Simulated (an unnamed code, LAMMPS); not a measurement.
# Charge trapping in amorphous 21HfO2-79Al2O3 (mol %) (110 atoms), part 2 of 4

Does an extra electron or hole in amorphous 21HfO2-79Al2O3 (mol %) (110 atoms) stay spread out, or do the atoms trap it?

unnamed code; Kohn-Sham DFT, PBE, PAW (set soft_2), plane waves.

The cell: 5 Hf, 38 Al and 67 O. The quench rate of 50 K/ps is many orders above laboratory rates. The network of bonds at the start is that of the classical potential that made the cell. Sampling is at Γ alone, for a cell whose shortest periodic width is 11 Å. The levels lack spin–orbit coupling.

So far. Step 2 (Single point at the start): The r.m.s. force at the start is 0.44 eV/Å. Step 3 (Relaxation): The relaxation converged after 8 steps, 2.93 eV below its start, with a largest force component of 0.013 eV/Å.

## (4) Single point at the relaxed geometry

One more single point at the end of the walk gives the fuller output and checks the residual forces.

input.yaml

```yaml
crystal:
  lattice:
    - [10.8017, 0.0, 0.0]
    - [0.0, 10.8017, 0.0]
    - [0.0, 0.0, 10.8017]
  atoms:
    - { symbol: Hf, position: [0.10636, 0.10523, 0.70798] }
    - { symbol: Hf, position: [0.9547, 0.07001, 0.23326] }
    - { symbol: Hf, position: [0.26993, 0.83364, 0.71297] }
    - { symbol: Hf, position: [0.0482, 0.40708, 0.89859] }
    - { symbol: Hf, position: [0.42838, 0.06067, 0.90429] }
    - { symbol: Al, position: [0.02147, 0.7336, 0.2662] }
    [... 98 atom lines left out ...]
    - { symbol: O, position: [0.48541, 0.72626, 0.3252] }
    - { symbol: O, position: [0.7797, 0.67078, 0.95611] }
    - { symbol: O, position: [0.34061, 0.23593, 0.93541] }
    - { symbol: O, position: [0.15918, 0.95026, 0.59368] }
    - { symbol: O, position: [0.14738, 0.67573, 0.69138] }
    - { symbol: O, position: [0.34238, 0.27117, 0.44618] }
kpoints:
  mp_grid: { grid: [1, 1, 1] }
hamiltonian:
  xc: pbe
scf:
  occupations: { method: fixed }
output:
  forces: true
  stress: true
  populations: intrinsic
  dos:
    method: { smearing: { sigma: 0.08 } }
    de: 0.1
    projected: { site_lists: { Al: [Al], Hf: [Hf], O: [O] } }
  eigenvalues: true
  write_density: true
  write_potential: true
  volumetric_format: npy
```

The run is started by

```
> dft run input.yaml --threads 4 --pin off --max-ram 8192MiB --backend cpu --events-out ev --progress --plain --runs-dir out
```

Numbers of over 12 decimals in the logs are rounded to 6 here.

Output:

```text
[...]
Crystal: 110 atoms, lattice volume = 1260.307 Å³
Basis set: ecut = 420 eV, 24573 PW (Γ), exchange–correlation on 150×150×150 points (8 copies of the dense FFT grid, shifted against one another)
Bands: 433, of which v1, the nominal top of the filled ones, is band 323 counted from 1 (322 counted from 0)
Symmetry: 1 space group operations
[...]
k-points: 1
[...]
SCF iter   1: F=—  HF=-137203.426297 eV  |F-HF|=—  |Δ(HF+E_count)|=         —  Δρ=2.66e-3  dr2=1.05e-1  ethr=1.77e-3  ⟨swp⟩=5.0  Hψ=1505  notcnv=0  defer=107
[...]
SCF iter   9: F=-137203.426013 eV  HF=-137203.426013 eV  |F-HF|=5.52e-8  |Δ(HF+E_count)|=   9.92e-8  Δρ=1.99e-6  dr2=5.95e-8  ethr=1.55e-11  ⟨swp⟩=18.0  Hψ=3947  notcnv=0
SCF 1 converged in 9 iterations: F = -137203.426013 eV  dr2 = 5.95e-8
[...]
SCF converged after 9 iterations
Free energy (F): -137203.426013 eV
[...]
Internal energy: -137203.426013 eV  (E = F + TS)
E sigma→0 (E₀):  -137203.426013 eV
Fermi energy:    6.155248 eV
[...]
--- Forces (eV/Å), atoms counted from 1 ---
  atom   1  Hf     0.01076736    -0.00719824    -0.00329652
  atom   2  Hf     0.01272645    -0.00412507    -0.00584417
  atom   3  Hf    -0.00696024    -0.00075335    -0.00678938
  atom   4  Hf    -0.00067646     0.00159887     0.00510877
  atom   5  Hf    -0.01005098     0.00809386     0.00453190
  atom   6  Al    -0.00007164    -0.00320350    -0.00255694
  atom   7  Al     0.00446093    -0.00121604     0.00275140
  atom   8  Al     0.00175657     0.00490693     0.00075334
  atom   9  Al     0.00183829     0.00068633    -0.00791392
  atom  10  Al     0.00052484    -0.00178471    -0.00048916
  atom  11  Al    -0.00489916     0.00586670    -0.00160998
  atom  12  Al     0.00431633    -0.00275195    -0.00129856
  atom  13  Al    -0.00030648     0.00233359    -0.00187706
  atom  14  Al    -0.00884470     0.00506314     0.00261122
[...]
atom 109  O     -0.00058399     0.00243249    -0.00107515
  atom 110  O     -0.00013490     0.00055444    -0.00307156
  max |Σ_I F_I| component: 1.68e-4 eV/Å
--- Stress (GPa, compression-positive) ---
       -4.382266       0.786380       0.852737
        0.786364      -3.318492      -0.488217
        0.852749      -0.488216      -3.146765
  P = ⅓ Tr σ = -3.6158 GPa (-36.158 kbar)
--- Band table (eV) ---
[...]
--- intrinsic populations: 110 sites ---
  site symbol       q [e]
     0     Hf     24.4433
     1     Hf     24.4207
     2     Hf     24.4219
[...]
109      O      6.9452
  spilling = -0.000000 (of n_electrons = 646.000000)
```

The job ended after 25 s (4 threads of Intel Xeon Platinum 8375C at 2.90GHz (Ice Lake), shared host; peak memory 1.9 GiB).

The run gave:

```yaml
free_energy: -137203.4260 eV
free_energy_per_atom: -1247.3039 eV/atom
scf_cycles: 9
pressure: -3.616 GPa
r_m_s_force_component: 0.00321 eV/Å
longest_force: 0.01465 eV/Å
fermi_energy: 6.155 eV
spacing_of_highest_filled_and_lowest_empty_level: 3.546 eV
```

Intrinsic-atomic-orbital charges by element and coordination:

```
element  coordination  atoms  mean charge (e)  spread   least    most
     Al           all     38             1.31  0.0277    1.26    1.36
     Al             4     17             1.34   0.015    1.29    1.36
     Al             5     16             1.30  0.0188    1.27    1.34
     Al             6      5             1.27  0.0067    1.26    1.28
     Hf           all      5             1.58  0.0359    1.54    1.65
     Hf             6      4             1.56  0.0148    1.54    1.58
     Hf             7      1             1.65       0    1.65    1.65
      O           all     67           -0.862  0.0448  -0.945  -0.716
      O             2      2           -0.936  0.0089  -0.945  -0.927
      O             3     55           -0.862  0.0457  -0.930  -0.716
      O             4     10           -0.847   0.025  -0.881  -0.797
```

Density of states as counts of states in windows of 1 eV (from the Fermi level), total and the larger projections:

```csv
from (eV),to (eV),total,O p,Al p,O s,Hf f
-18,-17,65.1,0.3,10.2,49.8,0.0
-17,-16,48.7,0.2,5.6,40.8,0.1
-16,-15,1.4,0.0,0.2,1.1,0.0
-15,-12,0.0,0.0,0.0,0.0,0.0
-12,-11,40.7,0.1,0.0,0.0,40.5
-11,-10,29.3,0.1,0.0,0.0,29.2
-10,-7,0.0,0.0,0.0,0.0,0.0
-7,-6,18.7,13.7,1.1,0.3,0.0
-6,-5,42.9,31.9,3.3,1.1,0.0
-5,-4,61.1,47.2,7.5,1.2,0.0
-4,-3,67.1,55.5,6.2,1.1,0.0
-3,-2,82.7,73.7,4.5,0.8,0.1
-2,-1,83.6,78.6,2.1,0.5,0.0
-1,0,44.2,42.4,0.7,0.2,0.0
0,1,1.5,1.4,0.0,0.0,0.0
1,3,0.0,0.0,0.0,0.0,0.0
3,4,2.0,0.0,0.1,0.6,0.0
4,5,17.1,2.0,0.8,0.3,0.0
```

The curve was stored every 0.100 eV, coarse against its broadening of 0.08 eV, so these counts are rough.

With fixed occupations the program's Fermi level is the highest filled level; weight inside the gap is the broadening of levels at its edges.

Between -26 and -18 eV lie 19 more states.

The stored curve holds about 606 of the 646 electrons; the rest, give or take the few that broadening carries across the Fermi level, lie in deeper levels below its range.

The levels nearest the highest filled one (over half full), pooled over k-points and spins:

```csv
level less the highest filled one (eV),occupation
-0.404,2
-0.373,2
-0.270,2
-0.225,2
-0.135,2
0,2
3.55,0
4.12,0
4.21,0
4.44,0
4.52,0
4.66,0
```

Valence density in the ac plane at fractional y = 0.091, with atoms of Hf and Al and O within 0.2 Å of it. It is the smooth field of the valence electrons, not physical close to the nuclei.

Values in e/Å³, 13 rows by 16 columns, each cell a mean:
```
 0  0  0  0  0  0  5  5  1  1  0  0  0  0  0  0
 0  0  0  0  0  1  8  8  1  0  0  0  0  0  0  0
 0  1  1  0  0  0  0  0  0  0  0  0  0  0  1  1
 2 17 11  0  0  0  0  0  0  0  0  0  0  0  1  1
 1  5  3  0  0  0  0  0  0  1  2  1  0  0  0  0
 0  0  0  0  0  0  0  0  0  1  3  1  0  0  0  0
 0  0  0  0  0  0  0  0  0  0  0  0  0  1  2  0
 0  0  0  0  0  0  0  0  0  0  0  0  0  3  4  1
 0  0  1  2  0  0  0  0  0  0  0  0  0  0  1  1
 3  0  1  1  0  0  0  0  0  0  0  0  1  0  5 15
 2  0  0  0  0  0  0  0  0  0  0  1  4  3  3  9
 2  1  0  0  1  0  0  0  0  1  1  0  1  1  0  1
 4  2  0  0  1  0  0  0  2  6  2  0  0  0  0  1
```
Columns run along a (10.8 Å), rows up along c (10.8 Å). Atoms in or near the plane, at fractional coordinates: Hf at (0.11, 0.71), Al at (0.32, 0.22), Al at (0.92, 0.92), O at (0.79, 0.17), O at (0.58, 0.04), O at (0.88, 0.43), O at (0.03, 0.05).

Electrostatic potential energy in the ac plane at fractional y = 0.091, with atoms of Hf and Al and O within 0.2 Å of it. With pseudopotentials it is smooth inside the atoms' cores, unlike the true potential.

Ten even steps from '0' (-34 eV) to '9' (13 eV), each cell a mean:
```
789888899875224676799999875555
789999999851000479999999856775
789999999851000479999999865655
888889999874113689999999986667
876567899987667899999999998878
741014799999999999999999999757
610002689999999999999999999988
620002789999999999889999999998
753236899999999999634899999999
887778999999999999201699999999
999999999999999999634788899999
999999999999999999998877888999
999999999999999999999877731389
999999999999999999999888610169
999999999999999999999999852489
889984589989999999999999998877
578962277667999998778999987422
158997765655799986556899984000
058999866775789975555774464000
368999865655799986556730036311
789999987667899988777851268766
226999998889999975588998899987
002899998899999820058999999984
225888999988778720059999987776
```
Columns run along a (10.8 Å; values clipped at the 3rd and 97th percentile), rows up along c (10.8 Å). Atoms in or near the plane, at fractional coordinates: Hf at (0.11, 0.71), Al at (0.32, 0.22), Al at (0.92, 0.92), O at (0.79, 0.17), O at (0.58, 0.04), O at (0.88, 0.43), O at (0.03, 0.05).

The highest filled and lowest empty levels differ by 3.55 eV (at Γ alone); a semilocal functional tends to put such gaps too low. In a disordered cell it changes from sample to sample, and tail or defect levels can set it. Mean intrinsic-atomic-orbital charges: Al +1.31, Hf +1.58, O -0.86 e.

## (5) An extra electron, atoms held

The electron count changes by one with the atoms held: a vertical process, on a uniform background, with spin and a narrow Fermi–Dirac smearing. Its energy against the neutral cell hangs on the program's zero of potential.

input.yaml

```yaml
crystal:
  lattice:
    - [10.8017, 0.0, 0.0]
    - [0.0, 10.8017, 0.0]
    - [0.0, 0.0, 10.8017]
  atoms:
    [... the 110 atom lines of step 4 ...]
total_charge: -1
kpoints:
  mp_grid: { grid: [1, 1, 1] }
hamiltonian:
  xc: pbe
scf:
  occupations: { method: fermi_dirac, width: 0.01 }
  lower_state_search: "off"
output:
  forces: true
  stress: true
  populations: true
  dos:
    method: { smearing: { sigma: 0.08 } }
    de: 0.1
    projected: { site_lists: { Al: [Al], Hf: [Hf], O: [O] } }
  eigenvalues: true
  write_density: true
  write_potential: true
  volumetric_format: npy
magnetization:
  spin_polarized: true
  initial_magnetization: 1
```

Output:

```text
[...]
Crystal: 110 atoms, lattice volume = 1260.307 Å³
Basis set: ecut = 420 eV, 24573 PW (Γ), exchange–correlation on 150×150×150 points (8 copies of the dense FFT grid, shifted against one another)
Bands: 434, of which v1, the nominal top of the filled ones, is band 324 counted from 1 (323 counted from 0)
Symmetry: 1 space group operations
[...]
k-points: 1
[...]
Starting moments: Σ|m| = 1 μB on 110 of 110 sites
[...]
SCF iter   1: F=—  HF=-137277.567475 eV  |F-HF|=—  |Δ(HF+E_count)|=         —  Δρ=5.96e-2 (↑5.96e-2 ↓5.82e-2)  dr2=3.32e2  dr2_m=2.09e-1  M=1.000 μB ∫|m|=1.037 μB  β_m=1.00  ethr=3.10e-3  ⟨swp⟩=6.0  Hψ=3492  notcnv=0  defer=134
[...]
spin=Collinear: Resta preconditioning applied to the charge; magnetization (m = ρ↑ − ρ↓) channel mixes plain (no charge-response kernel on spin).
SCF iter   2: F=—  HF=-137215.867225 eV  |F-HF|=—  |Δ(HF+E_count)|=         —  Δρ=3.20e-2 (↑3.20e-2 ↓3.19e-2)  dr2=7.40e1  dr2_m=1.03e-1  M=0.971 μB ∫|m|=1.044 μB  β_m=0.30  ethr=3.10e-3  ⟨swp⟩=3.0  Hψ=1690  notcnv=0  defer=200
[...]
SCF iter   8: F=—  HF=-137193.740193 eV  |F-HF|=—  |Δ(HF+E_count)|=   1.09e-2  Δρ=9.02e-4 (↑6.98e-4 ↓9.02e-4)  dr2=1.13e-2  dr2_m=5.85e-3  M=0.595 μB ∫|m|=0.627 μB  β_m=0.30  ethr=4.74e-6  ⟨swp⟩=4.5  Hψ=1339  notcnv=0  defer=207
[...]
spin-set hold released at iteration 8 (site moments contracting): the magnetisation degrees of freedom join the quasi-Newton model from the next iteration; the mixer history was flushed
SCF iter   9: F=—  HF=-137193.746169 eV  |F-HF|=—  |Δ(HF+E_count)|=   5.98e-3  Δρ=6.51e-4 (↑5.31e-4 ↓6.51e-4)  dr2=5.38e-3  dr2_m=3.24e-3  M=0.623 μB ∫|m|=0.655 μB  β_m=0.65  ethr=1.74e-6  ⟨swp⟩=2.5  Hψ=1323  notcnv=0  defer=207
SCF iter  10: F=—  HF=-137193.756593 eV  |F-HF|=—  |Δ(HF+E_count)|=   1.04e-2  Δρ=1.16e-4 (↑1.06e-4 ↓1.16e-4)  dr2=4.69e-4  dr2_m=6.46e-5  M=0.732 μB ∫|m|=0.765 μB  β_m=0.76  ethr=8.32e-7  ⟨swp⟩=3.5  Hψ=1339  notcnv=0  defer=207
[...]
SCF iter  17: F=-137193.754747 eV  HF=-137193.754747 eV  |F-HF|=6.87e-9  |Δ(HF+E_count)|=   5.74e-8  Δρ=4.82e-7 (↑4.82e-7 ↓4.64e-7)  dr2=5.89e-9  dr2_m=1.41e-9  M=0.840 μB ∫|m|=0.887 μB  β_m=0.81  ethr=1.55e-11  ⟨swp⟩=5.0  Hψ=4645  notcnv=0
SCF iter  18: F=-137193.754747 eV  HF=-137193.754747 eV  |F-HF|=1.16e-9  |Δ(HF+E_count)|=   1.48e-8  Δρ=3.20e-7 (↑3.20e-7 ↓2.95e-7)  dr2=3.09e-9  dr2_m=2.41e-10  M=0.840 μB ∫|m|=0.888 μB  ethr=1.00e-12  ⟨swp⟩=5.0  Hψ=4122  notcnv=0
SCF 1 converged in 18 iterations: F = -137193.754747 eV  dr2 = 3.09e-9
[...]
SCF converged after 18 iterations
Magnetization: 0.8401 μB (323.9200 up, 323.0800 down)
Absolute magnetization: 0.8886 μB (∫|ρ↑−ρ↓|, with the PAW one-centre terms)
[...]
Per-site moments (μB) at R_I (Å): [(0.00168631, 0.856051), (0.00130076, 0.803862), (0.00675535, 0.847145), (0.00125676, 0.842647), (0.00403361, 0.878724), [...]
Free energy (F): -137193.754747 eV
[...]
Internal energy: -137193.749173 eV  (E = F + TS)
E sigma→0 (E₀):  -137193.751960 eV
Entropy (-TS):   -0.005574 eV (-0.051 meV/atom)
Fermi energy:    9.673092 eV
[...]
Σ components = -137193.754747   (vs F -137193.754747, Δ=0.00e0)
--- Forces (eV/Å), atoms counted from 1 ---
  atom   1  Hf    -0.05352200    -0.02680902    -0.02182823
  atom   2  Hf     0.00743800    -0.02051187     0.02780390
  atom   3  Hf    -0.08194819     0.00532856    -0.00899764
  atom   4  Hf    -0.06904106    -0.01837349    -0.01528422
[...]
atom 110  O     -0.01362020    -0.01510213    -0.00024264
  max |Σ_I F_I| component: 1.52e-4 eV/Å
--- Stress (GPa, compression-positive) ---
       -4.157804       0.793901       0.824168
        0.793885      -3.045944      -0.535762
        0.824179      -0.535762      -2.815068
  P = ⅓ Tr σ = -3.3396 GPa (-33.396 kbar)
--- Band table (eV) ---
[...]
--- Löwdin populations: 110 sites ---
  site symbol       q [e]    m [muB]
     0     Hf     24.4604     0.0243
     1     Hf     24.4376     0.0265
     2     Hf     24.4473     0.0406
[...]
109      O      6.8759     0.0018
  spilling = 0.006706 (of n_electrons = 647.000000)
```

Elapsed: 78 s, on 4 threads; peak memory 3.1 GiB.

An extra electron, atoms held: the energy stands 9.67 eV above that of the reference, with a moment of 0.84 μB.

The levels nearest the highest filled one (over half full), pooled over k-points and spins:

```csv
level less the highest filled one (eV),occupation
-3.64,1
-3.50,1
-3.50,1
0,0.92
0.0489,0.08
0.6,0
0.634,0
0.698,0
```

Spin density in the ac plane at fractional y = 0.091, with atoms of Hf and Al and O within 0.2 Å of it.

Ten even steps from '0' (-0.82 × 1e-3 e/Å³) to '9' (8.58 × 1e-3 e/Å³), each cell a mean:
```
101112111221000110001111111111
221111112341231332111111111112
222111112341341443211111121112
111111112332101333211111111111
000111111222112222211111111000
012112111122111111111111110000
013311111111111111111111110000
210220111111111111101111111111
331110111111111110132112222222
221111111111111110298112222222
211111111111111110133112221112
111111111111111111111122111111
111111221111111111122221036201
221111111111111122222221045001
222100011111111122222221000012
322100001221111112222111100112
221101101221100112222111111111
012100001111100112111110111011
012111111111111122111101000023
012222221111111122221012100100
001112111111111111111112101110
000111110001111100001100001110
342011100001111024410111111110
131111110011111014410111112110
```
Columns run along a (10.8 Å), rows up along c (10.8 Å). Atoms in or near the plane, at fractional coordinates: Hf at (0.11, 0.71), Al at (0.32, 0.22), Al at (0.92, 0.92), O at (0.79, 0.17), O at (0.58, 0.04), O at (0.88, 0.43), O at (0.03, 0.05).

## (6) An extra electron, atoms relaxed

The atoms now respond to the charge; the energy gained comes from screening by the atoms, from trapping if the charge localises, and from any strain left in the reference.

input.yaml, the sections that differ from step 5:

```yaml
output:
  forces: true
relax:
  f_tol: 0.05
  max_steps: 90
# crystal, total_charge, kpoints, hamiltonian, scf, magnetization: as in step 5
```

Output:

```text
[...]
Crystal: 110 atoms, lattice volume = 1260.307 Å³
Basis set: ecut = 420 eV, 24573 PW (Γ), exchange–correlation on 150×150×150 points (8 copies of the dense FFT grid, shifted against one another)
Bands: 434, of which v1, the nominal top of the filled ones, is band 324 counted from 1 (323 counted from 0)
Symmetry: 1 space group operations
[...]
k-points: 1
[...]
Starting moments: Σ|m| = 1 μB on 110 of 110 sites
[...]
SCF iter   1: F=—  HF=-137277.567475 eV  |F-HF|=—  |Δ(HF+E_count)|=         —  Δρ=5.96e-2 (↑5.96e-2 ↓5.82e-2)  dr2=3.32e2  dr2_m=2.09e-1  M=1.000 μB ∫|m|=1.037 μB  β_m=1.00  ethr=3.10e-3  ⟨swp⟩=6.0  Hψ=3492  notcnv=0  defer=134
[...]
SCF iter   2: F=—  HF=-137215.867219 eV  |F-HF|=—  |Δ(HF+E_count)|=         —  Δρ=3.20e-2 (↑3.20e-2 ↓3.19e-2)  dr2=7.40e1  dr2_m=1.03e-1  M=0.971 μB ∫|m|=1.044 μB  β_m=0.30  ethr=3.10e-3  ⟨swp⟩=3.0  Hψ=1690  notcnv=0  defer=200
[...]
SCF iter   8: F=—  HF=-137193.737466 eV  |F-HF|=—  |Δ(HF+E_count)|=   8.17e-3  Δρ=9.02e-4 (↑6.98e-4 ↓9.02e-4)  dr2=1.13e-2  dr2_m=5.85e-3  M=0.595 μB ∫|m|=0.627 μB  β_m=0.30  ethr=4.74e-6  ⟨swp⟩=3.5  Hψ=1540  notcnv=0  defer=207
[...]
SCF iter  10: F=—  HF=-137193.753839 eV  |F-HF|=—  |Δ(HF+E_count)|=   1.04e-2  Δρ=1.15e-4 (↑1.06e-4 ↓1.15e-4)  dr2=4.64e-4  dr2_m=6.44e-5  M=0.732 μB ∫|m|=0.765 μB  β_m=0.76  ethr=8.32e-7  ⟨swp⟩=3.0  Hψ=1442  notcnv=0  defer=207
[...]
SCF iter  13: F=-137193.754733 eV  HF=-137193.754739 eV  |F-HF|=5.54e-6  |Δ(HF+E_count)|=   7.72e-5  Δρ=1.84e-5 (↑1.84e-5 ↓1.75e-5)  dr2=1.07e-5  dr2_m=1.00e-6  M=0.826 μB ∫|m|=0.872 μB  β_m=0.77  ethr=3.88e-9  ⟨swp⟩=1.0  Hψ=2185  notcnv=0
SCF iter  14: F=-137193.754745 eV  HF=-137193.754745 eV  |F-HF|=1.51e-7  |Δ(HF+E_count)|=   5.72e-6  Δρ=6.95e-6 (↑6.62e-6 ↓6.95e-6)  dr2=1.14e-6  dr2_m=2.43e-7  M=0.834 μB ∫|m|=0.880 μB  ethr=1.65e-9  ⟨swp⟩=1.0  Hψ=2186  notcnv=0
SCF 1 converged in 14 iterations: F = -137193.754745 eV  dr2 = 1.14e-6
[...]
relax step   1: F+E_penalty+E_count = -137193.75474466 eV  Δ(F+E_penalty+E_count) = +0.000e0 eV  max|allowed force component| = 1.820e-1 eV/Å  Δτ_max = 0.0000 Å  (14 SCF iters, dr2 threshold 6.25e-5 eV, accepted)
[...]
relax step   2: F+E_penalty+E_count = -137193.76089497 eV  Δ(F+E_penalty+E_count) = -6.150e-3 eV  max|allowed force component| = 9.975e-2 eV/Å  Δτ_max = 0.0078 Å  (8 SCF iters, accepted)
[...]
relax step   3: F+E_penalty+E_count = -137193.76311615 eV  Δ(F+E_penalty+E_count) = -2.221e-3 eV  max|allowed force component| = 2.258e-2 eV/Å  Δτ_max = 0.0064 Å  (7 SCF iters, accepted)
SCF converged after 7 iterations
Magnetization: 0.8592 μB (323.9296 up, 323.0704 down)
Absolute magnetization: 0.9101 μB (∫|ρ↑−ρ↓|, with the PAW one-centre terms)
[...]
Per-site moments (μB) at R_I (Å): [(0.00166435, 0.855665), (0.00132029, 0.804039), (0.00690354, 0.848094), (0.0012723, 0.841919), (0.00409718, 0.878949), [...]
Free energy (F): -137193.763116 eV
[...]
Internal energy: -137193.758023 eV  (E = F + TS)
E sigma→0 (E₀):  -137193.760570 eV
Entropy (-TS):   -0.005093 eV (-0.046 meV/atom)
Fermi energy:    9.657352 eV
[...]
Σ components = -137193.763116   (vs F -137193.763116, Δ=0.00e0)
--- Forces (eV/Å), atoms counted from 1 ---
  atom   1  Hf     0.00254217     0.00462561     0.00546039
  atom   2  Hf     0.00775013    -0.00005910     0.00121317
  atom   3  Hf    -0.00239411     0.00888384    -0.00080370
  atom   4  Hf     0.00138650     0.00974215     0.00144034
[...]
atom 110  O     -0.00293675    -0.00576984     0.00341018
  max |Σ_I F_I| component: 1.45e-4 eV/Å
--- Relaxed structure (3 steps of the walk, 3 accepted, 0 SCFs on fresh bases) ---
  F+E_penalty+E_count = -137193.76311615 eV   max|allowed force component| = 2.258e-2 eV/Å
  atoms:
    - { symbol: Hf, position: [0.106071, 0.105322, 0.708006] }
    - { symbol: Hf, position: [0.955148, 0.069704, 0.233622] }
    - { symbol: Hf, position: [0.269250, 0.833684, 0.712869] }
    - { symbol: Hf, position: [0.047888, 0.406959, 0.898421] }
[...]
- { symbol: O, position: [0.342022, 0.270626, 0.445921] }
```

Run time: 72 s. Hardware: 4 threads; peak memory 3 GiB; 4.6 min of CPU time.

The relaxation converged after 3 steps, 0.00837 eV below its start, with a largest force component of 0.023 eV/Å.

An extra electron, atoms relaxed: the energy stands 9.66 eV above that of the reference, with a moment of 0.86 μB.

(Continued in part 3 of 4.)

[Logs are printed without paths, hosts, clocks, repeated set-up lines and the standing remarks that a program may print on its own settings, such as how far it seeks lower states.]

[Hosts, paths, dates, database ids (printed as entryN), source tags and the programs' standing remarks are cut or masked in the printed files.]
